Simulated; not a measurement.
```cif
data_mos2
_symmetry_space_group_name_H-M 'P 1'
_symmetry_Int_Tables_number 1
_cell_length_a 3.1518
_cell_length_b 3.1518
_cell_length_c 27.1948
_cell_angle_alpha 90.000
_cell_angle_beta 90.000
_cell_angle_gamma 120.000
_cell_volume 233.95
loop_
_atom_site_label
_atom_site_type_symbol
_atom_site_fract_x
_atom_site_fract_y
_atom_site_fract_z
_atom_site_occupancy
S1 S 0.33333 0.66667 0.33095 1
Mo2 Mo 0.00000 0.00000 0.38859 1
S3 S 0.33333 0.66667 0.44617 1
S4 S 0.00000 0.00000 0.55383 1
Mo5 Mo 0.33333 0.66667 0.61141 1
S6 S 0.00000 0.00000 0.66905 1
_calc_subject '2H-MoS2 bilayer (2H stacking) in a perpendicular field'
_calc_method 'plane-wave DFT, PBE-D3(BJ), built-in PAW (and 1 further level or step)'
_calc_program 'unnamed code'
_calc_settings_of_one_run 'cutoff 420 eV, 18×18×1 k-mesh, smearing width 0.02585 eV, 2 layers, stack 2H-MoS2 bilayer (2H stacking), PAW set soft 2'
_calc_cost '6 runs, 8.1 min in all on 2 threads of Intel Xeon at 2.50GHz (Skylake/Cascade Lake), shared host (the runs of this entry)'
_calc_notes 'The program’s warnings: xc potential rough in thin density. Semilocal functionals give gaps that are too small, and excitons are not included. Spin-orbit coupling is left out, which matters for the bands of elements this heavy.'
_calc_gap_without_field '1.21 eV'
_calc_ionisation_energy_upper_face '5.42 eV'
_calc_electron_affinity_upper_face '4.21 eV'
_calc_equivalent_conductor_thickness_atoms_held '10.3 Å'
```

[Logs are printed without paths, hosts, clocks, repeated set-up lines and the standing remarks that a program may print on its own settings, such as how far it seeks lower states.]

[Hosts, paths, dates, database ids (printed as entryN), source tags and the programs' standing remarks are cut or masked in the printed files.]

[Maps of the electrostatic potential energy from the program leave out the sawtooth potential of an applied field or a dipole correction, so their vacuum need not be flat; planar profiles and work functions include it.]
